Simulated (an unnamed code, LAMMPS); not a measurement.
# How settings change the result for glassy 96B2O3-4CaO (mol %) (117 atoms), part 3 of 3

One fixed geometry of glassy 96B2O3-4CaO (mol %) (117 atoms) is solved on a ladder of settings.

unnamed code; Kohn-Sham DFT, PBE, PAW (set soft_2), plane waves.

The cell: 46 B, 1 Ca and 70 O. The quench rate of 300 K/ps is orders of magnitude faster than experiment. The network of bonds at the start is that of the classical potential that made the cell. Only the Γ point is sampled, in a cell whose shortest periodic width is 11 Å.

So far. Step 7 (Functional RPBE): Forces differ from the reference by 56 meV/Å r.m.s., 7.5 % of their size; the pressure by +2.9 GPa and the gap by +0.084 eV. Step 8 (R2SCAN+rVV10 (500 eV)): Forces differ from the reference by 62 meV/Å r.m.s., 8.4 % of their size; the pressure by -4.4 GPa and the gap by +0.63 eV. It took 1.9 min and 9 cycles; the reference's time can't be set against it, since the two runs asked for unlike analyses.

## 9. Spin polarised

Spin is switched on, but no starting moments are typed.

This step: Kohn-Sham DFT, PBE, PAW (set soft_2), plane waves (unnamed code).

input.yaml reads:

```yaml
crystal:
  lattice:
    - [11.20146, 0.0, 0.0]
    - [0.0, 11.20146, 0.0]
    - [0.0, 0.0, 11.20146]
  atoms:
    [... the 117 atom lines of step 3 ...]
kpoints:
  mp_grid: { grid: [1, 1, 1] }
hamiltonian:
  xc: pbe
scf:
  occupations: { method: fixed }
  lower_state_search: "off"
output:
  forces: true
  stress: true
  populations: true
  dos:
    method: { smearing: { sigma: 0.15 } }
    de: 0.1
    projected: { site_lists: { B: [B], Ca: [Ca], O: [O] } }
  eigenvalues: true
magnetization:
  spin_polarized: true
```

Launch:

```
dft run input.yaml --threads 4 --pin off --max-ram 8192MiB --backend cpu --events-out ev --progress --plain --runs-dir out
```

Numbers of over 12 decimals in the logs are rounded to 6 here.

Output:

```text
[...]
Crystal: 117 atoms, lattice volume = 1405.477 Å³
Basis set: ecut = 420 eV, 27609 PW (Γ), exchange–correlation on 150×150×150 points (8 copies of the dense FFT grid, shifted against one another)
Bands: 401, of which v1, the nominal top of the filled ones, is band 284 counted from 1 (283 counted from 0)
Symmetry: 1 space group operations
[...]
k-points: 1
[...]
SCF iter   1: F=—  HF=-48850.969908 eV  |F-HF|=—  |Δ(HF+E_count)|=         —  Δρ=5.59e-2 (↑5.59e-2 ↓5.59e-2)  dr2=1.66e2  dr2_m=0.00e0  M=0.000 μB ∫|m|=0.000 μB  β_m=0.30  ethr=3.10e-3  ⟨swp⟩=7.0  Hψ=1413  notcnv=0  defer=113
[...]
spin=Collinear: Resta preconditioning applied to the charge; magnetization (m = ρ↑ − ρ↓) channel mixes plain (no charge-response kernel on spin).
SCF iter   2: F=—  HF=-48811.362423 eV  |F-HF|=—  |Δ(HF+E_count)|=    3.96e1  Δρ=2.76e-2 (↑2.76e-2 ↓2.76e-2)  dr2=4.37e1  dr2_m=0.00e0  M=0.000 μB ∫|m|=0.000 μB  β_m=0.43  ethr=3.10e-3  ⟨swp⟩=5.0  Hψ=761  notcnv=0  defer=113
SCF iter   3: F=—  HF=-48799.959106 eV  |F-HF|=—  |Δ(HF+E_count)|=    1.14e1  Δρ=1.13e-2 (↑1.13e-2 ↓1.13e-2)  dr2=5.02e0  dr2_m=0.00e0  M=0.000 μB ∫|m|=0.000 μB  β_m=0.64  ethr=3.10e-3  ⟨swp⟩=10.0  Hψ=2009  notcnv=0  defer=113
[...]
SCF iter  11: F=—  HF=-48799.159369 eV  |F-HF|=—  |Δ(HF+E_count)|=   6.05e-7  Δρ=1.97e-6 (↑1.97e-6 ↓1.97e-6)  dr2=1.87e-7  dr2_m=0.00e0  M=0.000 μB ∫|m|=0.000 μB  β_m=0.73  ethr=2.57e-10  ⟨swp⟩=2.0  Hψ=570  notcnv=0  defer=115
SCF iter  12: F=-48799.159369 eV  HF=-48799.159369 eV  |F-HF|=7.31e-9  |Δ(HF+E_count)|=   3.01e-8  Δρ=4.94e-7 (↑4.94e-7 ↓4.94e-7)  dr2=1.61e-8  dr2_m=0.00e0  M=0.000 μB ∫|m|=0.000 μB  ethr=1.76e-11  ⟨swp⟩=18.0  Hψ=2960  notcnv=0
SCF 1 converged in 12 iterations: F = -48799.159369 eV  dr2 = 1.61e-8
[...]
SCF converged after 12 iterations
Magnetization: 0.0000 μB (284.0000 up, 284.0000 down)
Absolute magnetization: 0.0000 μB (∫|ρ↑−ρ↓|)
[...]
Per-site moments (μB) at R_I (Å): [(0.0, 0.573203), (0.0, 0.573095), (0.0, 0.573248), (0.0, 0.575696), (0.0, 0.574401), (0.0, 0.572997), (0.0, 0.574756), (0.0, 0.572997), [...]
Free energy (F): -48799.159369 eV
[...]
Internal energy: -48799.159369 eV  (E = F + TS)
E sigma→0 (E₀):  -48799.159369 eV
Fermi energy:    1.681837 eV
[...]
Σ components = -48799.159369   (vs F -48799.159369, Δ=0.00e0)
--- Forces (eV/Å), atoms counted from 1 ---
  atom   1  B      0.79385681    -1.32551599    -0.74357502
  atom   2  B     -0.44510293    -0.27992017     1.64025526
  atom   3  B     -0.04765645     0.39456919     0.70127683
  atom   4  B     -0.94209897     1.29440380    -0.01594242
[...]
atom 117  O     -0.28674675    -0.07927985    -0.09612929
  max |Σ_I F_I| component: 5.25e-5 eV/Å
--- Stress (GPa, compression-positive) ---
       -6.985002       1.246686      -0.748064
        1.246695     -10.057633      -0.551651
       -0.748066      -0.551656      -9.576778
  P = ⅓ Tr σ = -8.8731 GPa (-88.731 kbar)
--- Band table (eV) ---
[...]
--- Löwdin populations: 117 sites ---
  site symbol       q [e]    m [muB]
     0      B      2.3160     0.0000
     1      B      2.3284     0.0000
     2      B      2.3149     0.0000
[...]
116      O      6.3739     0.0000
  spilling = 0.009087 (of n_electrons = 568.000000)
```

Elapsed: 21 s, on 4 threads of AMD EPYC 9R14 (Zen 4), shared host; peak memory 2.1 GiB.

The program notes that spin was on with no starting moments.

Keys that differ from the reference: magnetization.spin_polarized = true and scf.lower_state_search = "off".

Forces differ from the reference by 0.009 meV/Å r.m.s., 0.0012 % of their size. The run ended on the unpolarised solution; from a start without moments that doesn't show that none is preferred.

Numbers from this run:

```yaml
free_energy: -48799.1594 eV
free_energy_per_atom: -417.0868 eV/atom
scf_cycles: 12
pressure: -8.873 GPa
r_m_s_force_component: 0.7392 eV/Å
longest_force: 3.649 eV/Å
fermi_energy: 1.682 eV
spacing_of_highest_filled_and_lowest_empty_level: 4.339 eV
spilling_of_the_projection: 0.009087
```

Length of the force by element and coordination:

```
element  coordination  atoms  mean length of the force (eV/Å)  spread  least   most
      B           all     46                             1.56   0.746  0.207   3.65
      B             3     44                             1.54   0.749  0.207   3.65
      B             4      2                             1.92   0.569   1.35   2.49
     Ca           all      1                            0.786       0  0.786  0.786
      O           all     70                            0.748   0.460  0.189   2.21
      O             2     62                            0.661   0.393  0.189   1.89
      O             3      8                             1.42   0.378  0.938   2.21
```

Löwdin charges by element and coordination (they lack the spilled electrons, 0.044 e an atom on average):

```csv
element,coordination,atoms,mean charge (e),spread,least,most
B,all,46,0.673,0.0273,0.563,0.711
B,3,44,0.677,0.0192,0.607,0.711
B,4,2,0.582,0.0184,0.563,0.600
Ca,all,1,1.83,0,1.83,1.83
O,all,70,-0.395,0.0324,-0.514,-0.358
O,2,62,-0.385,0.0152,-0.449,-0.358
O,3,8,-0.470,0.0303,-0.514,-0.418
```

Density of states as counts of states in windows of 1 eV (from the Fermi level), total and the larger projections:

```
from (eV)  to (eV)  total up  total down   O p   B p
      -10       -9      14.3        14.3  20.2   2.3
       -9       -8      14.8        14.8  20.4   5.1
       -8       -7      25.4        25.4  34.5  14.0
       -7       -6      10.1        10.1  13.7   5.9
       -6       -5       7.9         7.9  10.7   4.5
       -5       -4      16.4        16.4  23.9   7.7
       -4       -3      25.3        25.3  40.9   7.7
       -3       -2      34.8        34.8  63.2   4.0
       -2       -1      38.4        38.4  73.6   1.7
       -1        0      16.0        16.0  31.0   0.6
        0        1       1.5         1.5   2.9   0.1
        1        4       0.0         0.0   0.0   0.0
        4        5       5.7         5.7   1.5   7.6
```

With fixed occupations the program's Fermi level is the highest filled level; weight inside the gap is the broadening of levels at its edges.

Between -26 and -10 eV lie 156 more states.

The levels nearest the highest filled one (over half full), pooled over k-points and spins:

```
level less the highest filled one (eV)  occupation
                                -0.108           1
                                -0.108           1
                               -0.0283           1
                               -0.0283           1
                                     0           1
                                     0           1
                                  4.34           0
                                  4.34           0
                                  4.42           0
                                  4.42           0
                                  4.49           0
                                  4.49           0
```

## 10. The ladder side by side

Each row is set against the plane-wave reference (Kohn-Sham DFT, PBE, PAW (set soft_2), plane waves; r.m.s. force component 0.739 eV/Å). Energies are set beside the reference only for runs with its functional, potentials and electron count. Times are for 4 threads of AMD EPYC 9R14 (Zen 4), shared host. The reference's time includes grids, which some other runs skip.

```csv
run,"Δ force, r.m.s. (meV/Å)",share of r.m.s. force (%),Δ energy (meV/atom),Δ pressure (GPa),Δ gap (eV),cycles,time,host memory (GiB)
reference,-,-,-,-,-,9,18 s,1.9
functional revPBE,41.6,5.62,-,2.32,0.0761,9,15 s,1.9
functional HSE06,115,15.6,-,-4.45,1.85,16,3.3 min,4.4
own harder PAW set (930 eV),2.27,0.307,-,0.001,8.0e-4,12,50 s,5.7
functional RPBE,55.6,7.52,-,2.95,0.0841,9,16 s,1.9
r2SCAN+rVV10 (500 eV),62.1,8.40,-,-4.42,0.631,9,1.9 min,5.1
spin polarised §,0.009,0.0012,0,0,0,12,21 s,2.1
```

§ No starting moments were typed, so this run doesn't test for magnetism.

## 11. What the reference run shows

The comparisons rest on this run, so its electronic structure is set out here.

Neighbours are counted within 1.83 Å (O-B), 2.93 Å (O-Ca).

Length of the force by element and coordination:

(Unchanged from step 9.)

Intrinsic-atomic-orbital charges by element and coordination:

```
element  coordination  atoms  mean charge (e)  spread   least    most
      B           all     46            0.649  0.0264   0.542   0.686
      B             3     44            0.653  0.0187   0.584   0.686
      B             4      2            0.561  0.0187   0.542   0.580
     Ca           all      1             1.82       0    1.82    1.82
      O           all     70           -0.452  0.0386  -0.597  -0.409
      O             2     62           -0.441  0.0164  -0.507  -0.409
      O             3      8           -0.545  0.0359  -0.597  -0.485
```

Density of states as counts of states in windows of 1 eV (from the Fermi level), total and the larger projections:

```
from (eV)  to (eV)  total   O p   B p
      -14      -11    0.0   0.0   0.0
      -11      -10   10.9   7.9   0.4
      -10       -9   28.9  20.5   2.4
       -9       -8   30.8  21.3   5.5
       -8       -7   50.9  34.6  14.2
       -7       -6   18.4  12.5   5.3
       -6       -5   16.2  11.0   4.6
       -5       -4   33.9  24.7   7.9
       -4       -3   51.3  41.7   7.5
       -3       -2   70.8  64.7   3.8
       -2       -1   76.1  73.0   1.7
       -1        0   30.0  29.0   0.5
        0        1    1.7   1.6   0.0
        1        4    0.0   0.0   0.0
        4        5   12.4   1.6   8.3
```

With fixed occupations the program's Fermi level is the highest filled level; weight inside the gap is the broadening of levels at its edges.

Between -26 and -14 eV lie 146 more states.

The levels nearest the highest filled one (over half full), pooled over k-points and spins:

```csv
level less the highest filled one (eV),occupation
-0.513,2
-0.453,2
-0.359,2
-0.108,2
-0.0283,2
0,2
4.34,0
4.42,0
4.49,0
4.68,0
4.87,0
4.93,0
```

Valence density in the bc plane at fractional x = 0.360, with atoms of B and O within 0.2 Å of it. It is the smooth field of the valence electrons, not physical close to the nuclei.

Values in e/Å³, 13 rows by 16 columns, each cell a mean:
```
0.1 0.1 0.1 0.0 0.1 0.3 0.3 0.1 0.0 0.0 0.0 0.0 0.0 0.0 0.0 0.1
0.1 0.3 0.2 0.0 0.1 0.6 1.5 0.6 0.1 0.1 0.1 0.1 0.0 0.0 0.0 0.0
0.1 0.2 0.1 0.1 0.1 0.4 1.3 0.6 0.5 3.1 1.9 0.2 0.0 0.0 0.0 0.0
0.0 0.0 0.1 0.1 0.1 0.1 0.1 0.1 0.4 3.0 1.8 0.2 0.0 0.0 0.0 0.0
0.1 0.0 0.2 0.3 0.2 0.5 0.6 0.1 0.0 0.1 0.1 0.0 0.0 0.0 0.1 0.2
0.4 0.2 0.1 0.1 0.3 3.1 3.9 0.4 0.0 0.0 0.0 0.0 0.0 0.0 0.2 0.5
2.1 2.7 0.3 0.0 0.1 0.6 0.7 0.2 0.2 0.1 0.0 0.0 0.0 0.0 0.1 0.4
2.1 3.5 0.6 0.1 0.0 0.0 0.0 0.2 0.5 0.2 0.1 0.1 0.1 0.0 0.0 0.1
0.2 0.6 0.9 0.5 0.1 0.0 0.1 0.4 0.6 0.8 3.0 2.3 0.5 0.3 0.2 0.1
0.1 0.2 1.1 1.1 0.1 0.0 0.5 2.4 1.2 0.6 2.5 2.0 0.6 2.2 3.2 0.4
0.1 0.0 0.1 0.1 0.0 0.0 0.2 0.8 0.3 0.1 0.1 0.1 0.2 1.7 3.1 0.5
0.6 0.1 0.0 0.0 0.0 0.0 0.1 0.0 0.0 0.0 0.0 0.0 0.0 0.2 0.6 0.8
0.8 0.2 0.0 0.0 0.1 0.2 0.2 0.0 0.0 0.0 0.0 0.0 0.0 0.1 0.3 0.7
```
Columns run along b (11.2 Å), rows up along c (11.2 Å). Atoms in or near the plane, at fractional coordinates: B at (0.92, 0.11), B at (0.55, 0.32), B at (0.99, 0.55), O at (0.37, 0.57), O at (0.88, 0.22), O at (0.67, 0.30), O at (0.07, 0.45), O at (0.60, 0.76).

Electrostatic potential energy in the bc plane at fractional x = 0.360, with atoms of B and O within 0.2 Å of it. With pseudopotentials it is smooth inside the atoms' cores, unlike the true potential.

Ten even steps from '0' (-40 eV) to '9' (9 eV), each cell a mean:
```
99999999999899999999999999999999
99999999987678999999999999999999
99999999874357899999999999999999
99999999986533688898999999999999
99999999998865788842478899999999
99999999999999998710058899999999
99999999999999999842479999999999
99999999999999999999999999999999
88999999998889999999999999999998
36899999885114999999999999999863
03799999884003899999999999999720
13589999998657999999999999999841
50028999999999999999999999999987
61017999999999999899999999999999
96434789999999987668999998899999
98400489999999973004533776789999
98632458999999862003100331478999
99887558999998324557523654421489
99999999999998436899999988500179
99999999999999989999999999842368
89999999999999999999999999973015
78999999999999999999999999972004
68999999999999999999999999986456
88999999999999999999999999999888
```
Columns run along b (11.2 Å; values clipped at the 3rd and 97th percentile), rows up along c (11.2 Å). Atoms in or near the plane, at fractional coordinates: B at (0.92, 0.11), B at (0.55, 0.32), B at (0.99, 0.55), O at (0.37, 0.57), O at (0.88, 0.22), O at (0.67, 0.30), O at (0.07, 0.45), O at (0.60, 0.76).

Forces differ by site in this geometry: O atoms with 3 neighbours bear 1.4 eV/Å on average, against 0.66 eV/Å for those with 2. Mean intrinsic-atomic-orbital charges: B +0.65, Ca +1.82, O -0.45 e. The largest share in the top eV of filled states is O p (97 % of the projected weight), and in the lowest eV of empty states B p (73 % of the projected weight).

## 12. Structure statistics

These statistics describe the geometry on which the runs were made.

Density 1.96 g/cm³, 12.01 Å³ an atom.

Pair distribution functions g(r), in bins of 0.2 Å:

```csv
r (Å),total,O-O,O-B,O-Ca,B-B,B-Ca,Ca-Ca
1.30,3.98,0.00,8.45,0.00,0.00,0.00,0.00
1.50,1.91,0.00,4.05,0.00,0.00,0.00,0.00
1.70,0.00,0.00,0.00,0.00,0.00,0.00,0.00
1.90,0.00,0.00,0.00,0.00,0.00,0.00,0.00
2.10,0.00,0.00,0.00,0.00,0.00,0.00,0.00
2.30,0.62,1.70,0.00,1.42,0.00,0.00,0.00
2.50,1.65,3.92,0.09,8.81,0.64,1.83,0.00
2.70,0.77,0.06,0.16,0.00,4.30,0.00,0.00
2.90,0.38,0.48,0.25,0.00,0.37,4.26,0.00
3.10,0.87,1.03,0.97,0.79,0.16,1.25,0.00
3.30,1.07,1.10,1.18,0.00,0.72,2.30,0.00
3.50,1.21,0.60,1.70,1.33,1.08,2.91,0.00
3.70,1.45,0.80,2.17,0.61,0.81,1.73,0.00
3.90,1.02,0.77,1.33,0.00,0.72,0.00,0.00
4.10,1.09,1.07,0.99,1.44,1.44,0.00,0.00
4.30,1.01,1.11,0.73,3.50,1.45,0.65,0.00
4.50,1.07,1.50,0.86,0.81,0.83,0.00,0.00
4.70,1.03,1.50,0.65,0.37,1.19,0.56,0.00
4.90,0.94,0.97,0.90,0.67,1.08,0.50,0.00
5.10,0.99,0.83,0.98,0.30,1.45,0.94,0.00
5.30,0.96,0.96,1.02,0.00,0.82,1.28,0.00
5.50,0.97,0.89,1.05,1.06,0.93,0.78,0.00
```

Bonds by pair of elements; cutoffs follow the first minimum of g(r), held within bounds set by covalent radii, and pairs that aren't listed don't count as bonded:

```
pair A-B  cutoff (Å)  bonds  mean length (Å)  spread (Å)  shortest (Å)  B about A  A about B
     O-B        1.83    140             1.40       0.019          1.38          2       3.04
    O-Ca        2.93      8             2.50       0.075          2.38      0.114          8
```

How many atoms have how many bonded neighbours:

```csv
element,mean,2,3,4,8
B,3.04,0,44,2,0
Ca,8,0,0,0,1
O,2.11,62,8,0,0
```

Bond angles, per cent of each kind in bins of 5°:

| angle (°) | O-B-O | B-O-B | O-Ca-O | B-O-Ca |
| --- | --- | --- | --- | --- |
| 55–60 | 0.0 | 0.0 | 21.4 | 0.0 |
| 60–65 | 0.0 | 0.0 | 0.0 | 0.0 |
| 65–70 | 0.0 | 0.0 | 3.6 | 0.0 |
| 70–75 | 0.0 | 0.0 | 3.6 | 6.2 |
| 75–80 | 0.0 | 0.0 | 10.7 | 12.5 |
| 80–85 | 0.0 | 0.0 | 0.0 | 0.0 |
| 85–90 | 0.0 | 0.0 | 0.0 | 12.5 |
| 90–95 | 0.0 | 0.0 | 3.6 | 18.8 |
| 95–100 | 0.0 | 0.0 | 10.7 | 6.2 |
| 100–105 | 0.0 | 0.0 | 3.6 | 0.0 |
| 105–110 | 4.2 | 0.0 | 3.6 | 0.0 |
| 110–115 | 6.9 | 0.0 | 14.3 | 18.8 |
| 115–120 | 47.2 | 0.0 | 3.6 | 0.0 |
| 120–125 | 38.9 | 0.0 | 0.0 | 0.0 |
| 125–130 | 2.8 | 2.9 | 7.1 | 6.2 |
| 130–135 | 0.0 | 8.6 | 3.6 | 6.2 |
| 135–140 | 0.0 | 10.0 | 0.0 | 12.5 |
| 140–145 | 0.0 | 11.4 | 0.0 | 0.0 |
| 145–150 | 0.0 | 14.3 | 0.0 | 0.0 |
| 150–155 | 0.0 | 11.4 | 0.0 | 0.0 |
| 155–160 | 0.0 | 8.6 | 0.0 | 0.0 |
| 160–165 | 0.0 | 15.7 | 7.1 | 0.0 |
| 165–170 | 0.0 | 10.0 | 3.6 | 0.0 |
| 170–175 | 0.0 | 5.7 | 0.0 | 0.0 |
| 175–180 | 0.0 | 1.4 | 0.0 | 0.0 |

Bond angles (no mean is given where the spread exceeds 20°):

```
 angle  count  mean (°)  spread (°)
 O-B-O    144       119         3.9
 B-O-B     70       152        12.4
O-Ca-O     28         -           -
B-O-Ca     16         -           -
```

Oxygen atoms by the number of network formers (Si, P, Ge, B, Al, As, Ga) bound to them:

```
network formers bound to O  O atoms  per cent
                         0        0         0
                         1        0         0
                         2       70       100
```

Network units: each former by its oxygen neighbours and how many of them bridge to another former:

```csv
former,O neighbours,bridging O,atoms
B,3,3,44
B,4,4,2
```

Bond length by coordination (bonds to H left out):

```csv
element,coordination,atoms,mean bond length (Å)
B,3,44,1.40
B,4,2,1.47
O,2,62,1.40
O,3,8,1.78
```

Rings of the network by King's shortest-path rule, up to 12 atoms, one path for each pair of neighbours; H, halogens, alkali and alkaline-earth atoms are left out, and the last column divides by all other atoms, bonded or not:

```csv
ring size (atoms),rings,per network atom
8,1,0.009
12,2,0.017
```

With the cutoffs above, 96 % of B atoms have 3, all Ca atoms have 8 and 89 % of O atoms have 2 bonded neighbours. The O-B-O angle averages 119° with a spread of 4°. 100 % of the oxygens bridge two formers (B) and 0 % are non-bridging. The commonest B unit has 3 oxygens, 3 of them shared with other formers (44 of 46 atoms). Rings of 12 atoms are the most common (67 % of those counted); sizes run from 8 to 12, where the search stops.

Local excerpt of 12 atoms (numbers count through the whole input) about O55, whose charge lies farthest from its element's mean; x, y, z are measured from there.

| atom | x | y | z | distance (Å) | bonds | intrinsic-atomic-orbital charge (e) | Fx | Fy | Fz (eV/Å) |
| --- | --- | --- | --- | --- | --- | --- | --- | --- | --- |
| O55 | 0.00 | 0.00 | 0.00 | 0.00 | 3 | -0.60 | -0.23 | 1.18 | 0.13 |
| B11 | -1.06 | 0.57 | -0.70 | 1.39 | 3 | 0.64 | -0.65 | -1.08 | -0.05 |
| B41 | 0.31 | -1.44 | 0.23 | 1.49 | 4 | 0.54 | -2.26 | -0.99 | -0.32 |
| O108 | 1.19 | -1.52 | 1.39 | 2.38 | 3 | -0.56 | 1.25 | -0.07 | 0.42 |
| O96 | 0.99 | -1.93 | -0.99 | 2.38 | 3 | -0.56 | 1.23 | -0.59 | -0.81 |
| O87 | -1.55 | -0.09 | -1.83 | 2.40 | 2 | -0.44 | -0.13 | 0.07 | -0.12 |
| O61 | -0.92 | -2.18 | 0.46 | 2.41 | 2 | -0.51 | -0.50 | -1.20 | -0.08 |
| O57 | -1.75 | 1.66 | -0.18 | 2.42 | 2 | -0.45 | -0.15 | 0.28 | -0.20 |
| Ca47 | 2.41 | 0.00 | -0.18 | 2.42 | 8 | 1.82 | -0.30 | 0.09 | -0.72 |
| O93 | 1.77 | 2.30 | 0.83 | 3.02 | 3 | -0.48 | 0.11 | -1.44 | 0.68 |
| O84 | 1.59 | -0.29 | -2.59 | 3.05 | 3 | -0.54 | 0.26 | -0.56 | 0.70 |
| B4 | 1.20 | -1.60 | -2.34 | 3.07 | 3 | 0.58 | -0.94 | 1.29 | -0.02 |

The column of bonds counts only the pairs O-B within 1.83 Å, O-Ca within 2.93 Å; other neighbours, such as metal atoms beside each other in a compound, aren't counted, and periodic images can show an atom twice.

## 13. Summary of results

| Property | Result |
| --- | --- |
| free energy per atom | -417.0868 eV/atom |
| pressure | -8.873 GPa |
| r.m.s. force component | 0.7392 eV/Å |
| gap (highest filled to lowest empty level) | 4.339 eV |
| wall time of the 7 DFT runs | 7.2 min |

What this shows: Changes of model move the forces as follows: spin polarised (0.0012 %), own harder PAW set (930 eV) (0.31 %), functional revPBE (5.6 %), functional RPBE (7.5 %), r2SCAN+rVV10 (500 eV) (8.4 %) and functional HSE06 (16 %). No finished run tests a higher cutoff or a denser k-mesh on its own, so convergence there is open. The gap changes by +1.85 eV with HSE06.

Filled and empty levels are parted by 4.34 eV (at Γ alone); a semilocal functional tends to put such gaps too low. In a disordered cell it changes from sample to sample, and tail or defect levels can set it. Forces differ by site in this geometry: O atoms with 3 neighbours bear 1.4 eV/Å on average, against 0.66 eV/Å for those with 2. With the cutoffs above, 96 % of B atoms have 3, all Ca atoms have 8 and 89 % of O atoms have 2 bonded neighbours. 100 % of the oxygens bridge two formers (B) and 0 % are non-bridging.

**Limits.** In the spin-polarised runs the search for a state of lower energy was switched off. The geometry was minimised with a classical potential after classical dynamics and isn't relaxed at this level: its force components are 0.74 eV/Å r.m.s. The stress is far from hydrostatic: its diagonal is -7.0, -10.1, -9.6 GPa, compression counted positive. The classical run held zero pressure, yet DFT finds -8.9 GPa in this frame, which points to a density or bond lengths far off those of this functional.

[Logs are printed without paths, hosts, clocks, repeated set-up lines and the standing remarks that a program may print on its own settings, such as how far it seeks lower states.]

[Hosts, paths, dates, database ids (printed as entryN), source tags and the programs' standing remarks are cut or masked in the printed files.]
